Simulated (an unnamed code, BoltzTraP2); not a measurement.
# Carriers in CsCuBr2 (invented, alpha-NaFeO2 type), part 2 of 4

How do electrons and holes move in CsCuBr2 (invented, alpha-NaFeO2 type)? Find the band edges, their curvature and the transport coefficients against doping.

unnamed code; DFT PBE, scalar-relativistic, plane waves, PAW.

So far, gap on the ground-state mesh (eV): step 2 (a first look on a coarse mesh) 1.14; step 3 (relaxing cell and atoms) 1.08.

### Step 4. Relaxation

Band edges move by tens of meV for each per cent of volume, so cell and ions are relaxed before anything is read from the bands.

The input, input.yaml:

```yaml
crystal:
  lattice:
    - [2.1557699665, 1.2446345452, 7.7012273599]
    - [-2.1557699665, 1.2446345452, 7.7012273599]
    - [0.0, -2.4892685661, 7.7012274447]
  atoms:
    - { symbol: Cs, position: [1.0, 0.0, 0.0] }
    - { symbol: Cu, position: [0.5, 0.5, 0.5] }
    - { symbol: Br, position: [0.2242637619, 0.2242637619, 0.2242637619] }
    - { symbol: Br, position: [0.7757362381, 0.7757362381, 0.7757362381] }
kpoints:
  mp_grid: { grid: [9, 9, 9] }
hamiltonian:
  xc: pbe
scf:
  occupations: { method: gaussian, width: 0.02 }
output:
  forces: true
  stress: true
  eigenvalues: true
  write_density: true
  write_potential: true
  elf: true
  volumetric_format: npy
relax:
  adjacent_minimum: "off"
  f_tol: 0.005
  max_steps: 80
  cell: { stress_tol: 0.05 }
```

The run is started by

```sh
$ dft run input.yaml --threads 2 --pin off --max-ram 5120MiB --backend cpu --events-out ev --progress --plain --runs-dir out
```

Numbers of over 12 decimals in the logs are rounded to 6 here.

The log of the run:

```text
[...]
Crystal: 4 atoms, lattice volume = 123.981 Å³
Basis set: ecut = 420 eV, 2419 PW (Γ), FFT grids on a1−a2, a2, −a2+a3, exchange–correlation on 60×120×60 points (8 copies of the dense FFT grid, shifted against one another)
Bands: 26, of which v1, the nominal top of the filled ones, is band 21 counted from 1 (20 counted from 0)
Symmetry: 12 space group operations
[...]
k-points: 85 of 729
[...]
SCF iter   1: F=—  HF=-17865.494722 eV  |F-HF|=—  |Δ(HF+E_count)|=         —  Δρ=1.84e-3  dr2=9.28e-3  ethr=1.77e-3  ⟨swp⟩=7.5  Hψ=11281  notcnv=0
[...]
SCF iter   8: F=-17865.493024 eV  HF=-17865.493024 eV  |F-HF|=6.40e-9  |Δ(HF+E_count)|=   1.52e-7  Δρ=2.90e-6  dr2=1.08e-8  ethr=2.38e-10  ⟨swp⟩=14.1  Hψ=17447  notcnv=0
SCF 1 converged in 8 iterations: F = -17865.493024 eV  dr2 = 1.08e-8
[...]
relax step   1: F+E_penalty+E_count = -17865.49302356 eV  Δ(F+E_penalty+E_count) = +0.000e0 eV  max|allowed force component| = 1.556e-2 eV/Å  Δτ_max = 0.0000 Å  P = -0.054 GPa  Ω = 123.981 Å³  (8 SCF iters, dr2 threshold 1.00e-7 eV, accepted)
Crystal: 4 atoms, lattice volume = 123.781 Å³
[...]
SCF iter   5: F=-17865.493221 eV  HF=-17865.493221 eV  |F-HF|=1.92e-9  |Δ(HF+E_count)|=   8.38e-8  Δρ=3.52e-6  dr2=3.27e-8  ethr=1.01e-10  ⟨swp⟩=8.0  Hψ=16076  notcnv=0
SCF 2 converged in 5 iterations: F = -17865.493221 eV  dr2 = 3.27e-8
relax step   2: F+E_penalty+E_count = -17865.49322088 eV  Δ(F+E_penalty+E_count) = -1.973e-4 eV  max|allowed force component| = 1.347e-3 eV/Å  Δτ_max = 0.0035 Å  P = -0.012 GPa  Ω = 123.781 Å³  energy of the carried Pulay correction = +2.696e-5 eV  (5 SCF iters, dr2 threshold 4.24e-8 eV, accepted)
[...]
SCF iter   1: F=—  HF=-17865.493195 eV  |F-HF|=—  |Δ(HF+E_count)|=         —  Δρ=4.55e-6  dr2=3.83e-8  ethr=6.68e-7  ⟨swp⟩=3.2  Hψ=17122  notcnv=0
eigensolver tolerance schedule: the retry pair's looser diagonalisation over-reported the residual by 7321.69 of it (diagonalisation noise at an unbounded share of the residual, at the tolerance the schedule requests for it); recorded, not acted on — ethr = c·dr2/N_el stays at c = 1.0e-1
[...]
SCF iter   2: F=—  HF=-17865.493194 eV  |F-HF|=—  |Δ(HF+E_count)|=   7.18e-7  Δρ=4.11e-6  dr2=2.20e-8  ethr=9.13e-11  ⟨swp⟩=4.0  Hψ=6068  notcnv=0
[...]
SCF iter   6: F=-17865.493194 eV  HF=-17865.493194 eV  |F-HF|=1.46e-11  |Δ(HF+E_count)|=  1.24e-10  Δρ=6.36e-8  dr2=6.31e-12  ethr=1.00e-12  ⟨swp⟩=5.0  Hψ=11836  notcnv=0
SCF 3 converged in 6 iterations: F = -17865.493194 eV  dr2 = 6.31e-12
relax step   3: F+E_penalty+E_count = -17865.49319404 eV  Δ(F+E_penalty+E_count) = +2.684e-5 eV  max|allowed force component| = 1.382e-3 eV/Å  Δτ_max = 0.0000 Å  P = -0.012 GPa  Ω = 123.781 Å³  stress off target by 4.70e-2 GPa  SCF on the basis re-selected at this cell (its energy is not comparable with the rows above)  (6 SCF iters)
[...]
SCF converged after 6 iterations
Free energy (F): -17865.493194 eV
[...]
Internal energy: -17865.493194 eV  (E = F + TS)
E sigma→0 (E₀):  -17865.493194 eV
Fermi energy:    6.414440 eV
[...]
--- Forces (eV/Å), atoms counted from 1 ---
  atom   1  Cs    -0.00000000     0.00000000    -0.00000000
  atom   2  Cu     0.00000000    -0.00000000     0.00000000
  atom   3  Br     0.00000000    -0.00000000    -0.00138207
  atom   4  Br     0.00000000     0.00000000     0.00138207
  max |Σ_I F_I| component: 2.63e-31 eV/Å
--- Stress (GPa, compression-positive) ---
        0.006182      -0.000000       0.000000
       -0.000000       0.006182      -0.000000
        0.000000      -0.000000      -0.046961
  P = ⅓ Tr σ = -0.0115 GPa (-0.115 kbar)
--- Band table (eV; the first three rows and the last of 85) ---
  k-point 0: bands = [... 17 lower, 5.1199, 5.2024, 5.8226, 5.8226, 6.9594, 8.8444, 9.5867, 10.5325, ... 1 higher]
  k-point 1: bands = [... 17 lower, 5.1578, 5.2404, 5.7617, 5.8069, 7.3876, 9.0140, 9.6440, 10.5403, ... 1 higher]
  k-point 2: bands = [... 17 lower, 5.2164, 5.2686, 5.6239, 5.7881, 8.1605, 9.0788, 9.7183, 10.8675, ... 1 higher]
  k-point 84: bands = [... 17 lower, 5.1572, 5.2423, 5.7447, 5.8306, 8.0571, 8.5352, 9.4803, 10.2723, ... 1 higher]
--- Relaxed structure (2 steps of the walk, 2 accepted, 1 SCFs on fresh bases) ---
[...]
cell:  # Å, volume = 123.7815 Å³
    - [2.155947, 1.244737, 7.687562]
    - [-2.155947, 1.244737, 7.687562]
    - [0, -2.489473, 7.687562]
  atoms:
    - { symbol: Cs, position: [1.0, -5.551115123125783e-17, 0.0] }
    - { symbol: Cu, position: [0.500000, 0.500000, 0.5] }
    - { symbol: Br, position: [0.224414, 0.224414, 0.224414] }
    - { symbol: Br, position: [0.775586, 0.775586, 0.775586] }
```

Elapsed: 36 s, on 2 threads of Arm Neoverse V1, shared host; peak memory 0.57 GiB.

The steps of the relaxation:

| step | energy less that of the first step (eV) | largest force component (eV/Å) | pressure (GPa) | volume (Å³) |
| --- | --- | --- | --- | --- |
| 1 | 0.0000 | 0.0156 | -0.05 | 123.98 |
| 2 | -0.0002 | 0.0013 | -0.01 | 123.78 |
| 3* | -0.0002 | 0.0014 | -0.01 | 123.78 |

Relaxation steps marked * repeat the geometry before them on a plane-wave basis chosen anew for their cell, so energy and pressure can jump there.

Forces are held to the 12 operations that the run works with; a distortion that breaks them can't arise in this run.

| conventional cell, symmetrised | before | after | change |
| --- | --- | --- | --- |
| a (Å) | 4.312 | 4.312 | +0.0 % |
| b (Å) | 4.312 | 4.312 | +0.0 % |
| c (Å) | 23.104 | 23.063 | -0.2 % |
| volume (Å³/atom) | 31.00 | 30.95 | -0.2 % |

The relaxed structure:

```xyz
4
Lattice="2.1559 1.2447 7.6876 -2.1559 1.2447 7.6876 0.0000 -2.4895 7.6876" Properties=species:S:1:pos:R:3 pbc="T T T"
Cs    2.1559    1.2447    7.6876
Cu    0.0000    0.0000   11.5313
Br    0.0000    0.0000    5.1756
Br    0.0000    0.0000   17.8871
```

Numbers from this step:

* free energy: -17865.4932 eV
* pressure: -0.01153 GPa
* energy per atom: -4466.3733 eV
* volume per atom: 30.95 Å³
* VBM k: 0.4444, 0.4444, 0.4444
* gap on the ground-state mesh: 1.090 eV
* direct gap on the ground-state mesh: 1.137 eV

ELF in the ac plane of the conventional cell at fractional y = 0.000, with atoms of Cs and Cu and Br within 0.2 Å of it. It is the smooth field of the valence electrons, not physical close to the nuclei.

Ten even steps from '_' (0.00) to '@' (0.84), each cell a mean:
```
**%%@@%%++::______--##@@@@##
====::....--==++==::..::--==
______::==**######++--..____
::::......::::::::........::
##%%%%**--..____..::++##%%%%
::++@@@@##--____..++%%@@##--
@@%%##==::..........--**%%%%
....__..--**##%%##++::____..
______..--==++++++==::______
______....::------::..______
......::==**##%%##++--......
**--::....::::--::......::++
==--......--====--::....::--
____..::==**######++--..____
________....::::::....______
______..==**####**++--..____
::::....::++####**==::....::
@@@@%%**--..______::==##%%@@
..==@@@@##--____..++%%@@##::
%%%%##++::....__....--**%%%%
....__....::------::..____..
______::==**##%%##++--..____
**++==::..::--==--....--++**
==**@@@@**::____..==%%@@%%++
```
Columns run along a (4.3 Å), rows up along c (23.1 Å), edges of the conventional cell, whose origin can differ from the input's. Atoms in or near the plane, at fractional coordinates: Cs at (0.00, 0.00), Cu at (0.00, 0.50), Br at (0.00, 0.22), Br at (0.00, 0.78).

Valence density in the ac plane of the conventional cell at fractional y = 0.000, with atoms of Cs and Cu and Br within 0.2 Å of it. It is the smooth field of the valence electrons, not physical close to the nuclei.

Ten steps, logarithmic in the rise over the least value, from '_' (0 e/Å³) to '@' (25 e/Å³), each cell a mean:
```
::----::..__________..::----
..________________________..
__________........__________
____________....____________
----::..____________..::::--
::----::..__________..::--::
::::..________________....::
__________........__________
____________......__________
____________________________
__________........__________
@@##==..______________::++@@
%%**--..______________::==##
__________........__________
____________________________
__________........__________
____________......__________
::::....______________..::::
::----::..__________..----::
::::::..____________....::::
____________......__________
__________........__________
......__________________....
::----::..__________..----::
```
Columns run along a (4.3 Å), rows up along c (23.1 Å), edges of the conventional cell, whose origin can differ from the input's. Atoms in or near the plane, at fractional coordinates: Cs at (0.00, 0.00), Cu at (0.00, 0.50), Br at (0.00, 0.22), Br at (0.00, 0.78).

Electrostatic potential energy in the ac plane of the conventional cell at fractional y = 0.000, with atoms of Cs and Cu and Br within 0.2 Å of it. With pseudopotentials it is smooth inside the atoms' cores, unlike the true potential.

Values in eV, 24 rows by 14 columns, each cell a mean:
```
-17 -17 -14  -5   3   6   7   8   7   5   0 -10 -16 -17
  4   5   6   7   8   9   9   9   9   9   8   7   5   4
 10  10  10  10   9   8   7   7   8   9  10  10  10  10
 10  10  10  10   9   8   7   7   8   9  10  10  10  10
-22 -17  -4   6   9   9   8   8   9   9   8   3 -11 -20
-45 -43 -26   0   8   9  10  10  10   9   6  -9 -38 -45
 -1   2   6   8   8   8   8   8   8   8   8   7   5   0
  8   8   7   7   5   4   2   2   3   4   6   7   8   8
  8   8   7   7   6   4   3   3   4   5   6   7   8   8
  9   9   9   9   9   8   8   8   8   8   9   9   9   9
  6   7   8   9   9   8   7   7   8   9   9   9   8   7
-36 -30 -12   4   8   9   9   9   9   9   7  -2 -21 -34
-28 -22  -6   5   8   9   9   9   9   9   7   1 -14 -26
  8   9   9   9   9   8   7   7   8   9   9   9   9   8
  9   9   9   9   8   8   8   7   8   8   8   9   9   9
  8   8   7   6   5   4   2   2   3   4   6   7   7   8
  8   8   8   7   6   4   3   3   4   5   6   7   8   8
-10  -5   3   7   8   8   8   8   8   8   8   6   0  -9
-45 -45 -29   0   8   9  10  10  10   9   5 -11 -41 -45
-13  -8   2   7   9   9   8   8   8   9   8   6  -2 -11
 10  10  10  10   9   8   7   7   8   9  10  10  10  10
 10  10  10  10   9   8   8   7   8   9   9  10  10  10
  0   1   4   6   8   8   9   9   9   8   7   5   3   0
-17 -18 -17  -8   2   6   7   7   7   5  -1 -13 -18 -18
```
Columns run along a (4.3 Å; values clipped at the 3rd and 97th percentile), rows up along c (23.1 Å), edges of the conventional cell, whose origin can differ from the input's. Atoms in or near the plane, at fractional coordinates: Cs at (0.00, 0.00), Cu at (0.00, 0.50), Br at (0.00, 0.22), Br at (0.00, 0.78).

### Step 5. Tight relaxation

The runs that follow take small differences, which need a base closer to rest than an ordinary relaxation gives.

The input, input.yaml:

```yaml
crystal:
  lattice:
    - [2.1559474287, 1.2447370028, 7.6875617512]
    - [-2.1559474287, 1.2447370028, 7.6875617512]
    - [0.0, -2.4894734821, 7.6875618359]
  atoms:
    - { symbol: Cs, position: [1.0, 0.0, 0.0] }
    - { symbol: Cu, position: [0.5, 0.5, 0.5] }
    - { symbol: Br, position: [0.2244139426, 0.2244139426, 0.2244139426] }
    - { symbol: Br, position: [0.7755860574, 0.7755860574, 0.7755860574] }
kpoints:
  mp_grid: { grid: [9, 9, 9] }
hamiltonian:
  xc: pbe
scf:
  occupations: { method: fixed }
output:
  forces: true
  stress: true
  eigenvalues: true
relax:
  adjacent_minimum: "off"
  f_tol: 0.001
  max_steps: 60
  cell: { stress_tol: 0.01 }
```

The log of the run:

```text
[...]
Crystal: 4 atoms, lattice volume = 123.781 Å³
Basis set: ecut = 420 eV, 2419 PW (Γ), FFT grids on a1−a3, a2−a3, a3, exchange–correlation on 60×60×120 points (8 copies of the dense FFT grid, shifted against one another)
Bands: 26, of which v1, the nominal top of the filled ones, is band 21 counted from 1 (20 counted from 0)
Symmetry: 12 space group operations
[...]
cell:  # Å, volume = 123.7411 Å³
    - [2.157261, 1.245495, 7.675701]
    - [-2.157261, 1.245495, 7.675701]
    - [-2.656039622762898e-19, -2.490990, 7.675701]
  atoms:
    - { symbol: Cs, position: [1.0, 5.551115123125783e-17, 0.0] }
    - { symbol: Cu, position: [0.5, 0.5, 0.500000] }
    - { symbol: Br, position: [0.224387, 0.224387, 0.224387] }
    - { symbol: Br, position: [0.775613, 0.775613, 0.775613] }
[key lines of the parts left out:]
SCF converged after 6 iterations
Free energy (F): -17865.493223 eV
Fermi energy:    5.868226 eV
P = ⅓ Tr σ = 0.0047 GPa (0.047 kbar)
```

Wall time 50 s (2 threads); peak memory 0.56 GiB.

Step by step:

| step | energy less that of the first step (eV) | largest force component (eV/Å) | pressure (GPa) | volume (Å³) |
| --- | --- | --- | --- | --- |
| 1 | 0.0000 | 0.0014 | -0.01 | 123.78 |
| 2 | 0.0000 | 0.0023 | 0.00 | 123.74 |
| 3 | 0.0000 | 0.0009 | 0.01 | 123.71 |
| 4 | 0.0000 | 0.0004 | 0.00 | 123.74 |
| 5* | 0.0000 | 0.0005 | 0.00 | 123.74 |

Relaxation steps marked * repeat the geometry before them on a plane-wave basis chosen anew for their cell, so energy and pressure can jump there.

The run keeps the 12 symmetry operations that it works with, so distortions that break them were not tested.

| conventional cell, symmetrised | before | after | change |
| --- | --- | --- | --- |
| a (Å) | 4.312 | 4.315 | +0.1 % |
| b (Å) | 4.312 | 4.315 | +0.1 % |
| c (Å) | 23.063 | 23.027 | -0.2 % |
| volume (Å³/atom) | 30.95 | 30.94 | -0.0 % |

The relaxed structure:

```cif
data_structure
_symmetry_space_group_name_H-M 'P 1'
_symmetry_Int_Tables_number 1
_cell_length_a 8.0698
_cell_length_b 8.0698
_cell_length_c 8.0698
_cell_angle_alpha 31.010
_cell_angle_beta 31.010
_cell_angle_gamma 31.010
_cell_volume 123.74
loop_
_atom_site_label
_atom_site_type_symbol
_atom_site_fract_x
_atom_site_fract_y
_atom_site_fract_z
_atom_site_occupancy
Cs1 Cs 0.00000 0.00000 0.00000 1
Cu2 Cu 0.50000 0.50000 0.50000 1
Br3 Br 0.22439 0.22439 0.22439 1
Br4 Br 0.77561 0.77561 0.77561 1
```

Numbers from this step:

```
pressure                            : 0.004736 GPa
volume per atom                     : 30.94 Å³
gap on the ground-state mesh        : 1.093 eV
direct gap on the ground-state mesh : 1.140 eV
```

The cell shrank by 0.0 % in volume.

### Step 6. Bands over the whole zone

Transport needs the bands over the whole zone. They are solved at fixed density on 18×18×18 points, with empty bands.

The input, input.yaml:

```yaml
crystal:
  lattice:
    - [2.1572609563, 1.245495368, 7.6757010014]
    - [-2.1572609563, 1.245495368, 7.6757010014]
    - [0.0, -2.4909902135, 7.6757010862]
  atoms:
    - { symbol: Cs, position: [1.0, 0.0, 0.0] }
    - { symbol: Cu, position: [0.5, 0.5, 0.5] }
    - { symbol: Br, position: [0.2243872455, 0.2243872455, 0.2243872455] }
    - { symbol: Br, position: [0.7756127545, 0.7756127545, 0.7756127545] }
kpoints:
  mp_grid: { grid: [9, 9, 9] }
  band_path:
    path:
      - [[0.0, 0.0, 0.0], [0.5, 0.5, 0.5], [0.81578012, 0.18421988, 0.5]]
      - [[0.5, -0.18421988, 0.18421988], [0.5, 0.0, 0.0], [0.0, 0.0, 0.0], [0.34210994, -0.34210994, 0.0]]
      - [[0.65789006, 0.0, 0.34210994], [0.5, 0.0, 0.5], [0.0, 0.0, 0.0]]
    npoints: 8
hamiltonian:
  xc: pbe
scf:
  occupations: { method: gaussian, width: 0.01 }
  n_extra_bands: 10
output:
  eigenvalues: true
  boltztrap: { nscf_kmesh: [18, 18, 18] }
checkpoint:
  read: start.run
  write: ck
  compress: false
  write_wavefunctions: false
  write_every: 100000
```

The log of the run:

```text
Warning: checkpoint.read: basis.xc_grid differs: saved 2, current 1 (points along each axis for each point of the dense box; where the key is left out runs that use forces, runs that use the stress, dielectric runs by a finite field, finite-displacement phonons, runs of phonons.displacement_patterns under a GGA or a meta-GGA, phonons by method: dfpt, dielectric runs by the response, runs on support functions, runs on [...]
[...]
Crystal: 4 atoms, lattice volume = 123.741 Å³
Basis set: ecut = 420 eV, 2413 PW (Γ), FFT grids on a1−a3, a2−a3, a3
Bands: 31, of which v1, the nominal top of the filled ones, is band 21 counted from 1 (20 counted from 0)
Symmetry: 12 space group operations
[...]
k-points: 85 of 729
[...]
SCF iter   3: F=-17865.493325 eV  HF=-17865.493325 eV  |F-HF|=4.73e-11  |Δ(HF+E_count)|=  4.37e-11  Δρ=4.91e-7  dr2=2.46e-10  ethr=1.20e-12  ⟨swp⟩=1.1  Hψ=6245  notcnv=0
SCF 1 converged in 3 iterations: F = -17865.493325 eV  dr2 = 2.46e-10
[...]
NSCF: frozen V_eff on 59 k-points
[...]
SCF converged after 3 iterations
Free energy (F): -17865.493325 eV
[...]
Internal energy: -17865.493325 eV  (E = F + TS)
E sigma→0 (E₀):  -17865.493325 eV
Fermi energy:    6.414954 eV
[...]
--- Band table (eV; the first three rows and the last of 85) ---
  k-point 0: bands = [... 17 lower, 5.1179, 5.2007, 5.8216, 5.8216, 6.9616, 8.8553, 9.5862, 10.5387, ... 6 higher]
  k-point 1: bands = [... 17 lower, 5.1558, 5.2386, 5.7609, 5.8060, 7.3894, 9.0237, 9.6430, 10.5473, ... 6 higher]
  k-point 2: bands = [... 17 lower, 5.2143, 5.2665, 5.6227, 5.7872, 8.1613, 9.0855, 9.7211, 10.8711, ... 6 higher]
  k-point 84: bands = [... 17 lower, 5.1553, 5.2404, 5.7441, 5.8297, 8.0545, 8.5465, 9.4791, 10.2810, ... 6 higher]
```

It took 54 s on 2 threads; peak memory 1.1 GiB.

This step gave:

```yaml
free_energy: -17865.4933 eV
```

The electronic bands at the labelled points (eV, zero at the Fermi level of the run; v1 is the highest filled band, c1 the lowest empty one):

| point | v4 | v3 | v2 | v1 | c1 | c2 | c3 | c4 |
| --- | --- | --- | --- | --- | --- | --- | --- | --- |
| Γ | -1.30 | -1.21 | -0.59 | -0.59 | 0.55 | 2.44 | 3.17 | 4.12 |
| halfway | -1.30 | -1.21 | -0.57 | -0.57 | 0.96 | 2.25 | 3.00 | 4.17 |
| T | -1.29 | -1.21 | -0.55 | -0.55 | 1.56 | 1.94 | 2.75 | 4.23 |
| halfway | -1.19 | -1.17 | -0.82 | -0.65 | 2.15 | 2.78 | 3.11 | 4.01 |
| H2 | -1.16 | -1.14 | -0.79 | -0.74 | 2.75 | 3.44 | 3.74 | 4.76 |
| jump to H0 | -1.16 | -1.14 | -0.79 | -0.74 | 2.75 | 3.44 | 3.74 | 4.76 |
| halfway | -1.18 | -1.17 | -0.77 | -0.75 | 2.58 | 2.71 | 4.15 | 4.42 |
| L | -1.22 | -1.19 | -0.74 | -0.59 | 2.07 | 2.47 | 3.45 | 5.15 |
| halfway | -1.19 | -1.15 | -0.82 | -0.63 | 1.89 | 2.59 | 3.41 | 4.46 |
| Γ | -1.30 | -1.21 | -0.59 | -0.59 | 0.55 | 2.44 | 3.17 | 4.12 |
| halfway | -1.18 | -1.17 | -0.80 | -0.74 | 2.20 | 2.96 | 3.22 | 4.40 |
| S0 | -1.15 | -1.15 | -0.80 | -0.74 | 2.74 | 3.51 | 3.73 | 4.83 |
| jump to S2 | -1.15 | -1.15 | -0.80 | -0.74 | 2.74 | 3.51 | 3.73 | 4.83 |
| halfway | -1.19 | -1.18 | -0.81 | -0.67 | 2.38 | 2.48 | 4.14 | 4.75 |
| F | -1.23 | -1.19 | -0.83 | -0.65 | 1.95 | 2.05 | 3.98 | 4.98 |
| halfway | -1.19 | -1.15 | -0.76 | -0.61 | 2.08 | 2.70 | 3.07 | 4.24 |
| Γ | -1.30 | -1.21 | -0.59 | -0.59 | 0.55 | 2.44 | 3.17 | 4.12 |

The path shows an indirect gap of 1.09 eV (valence top at T, conduction bottom at Γ). The least direct gap is 1.14 eV.

(Continued in part 3 of 4.)

[Launcher and loader lines and one remark on files are left out of these logs.]

[Logs are printed without paths, hosts, clocks, repeated set-up lines and the standing remarks that a program may print on its own settings, such as how far it seeks lower states.]

[Hosts, paths, dates, database ids (printed as entryN), source tags and the programs' standing remarks are cut or masked in the printed files.]
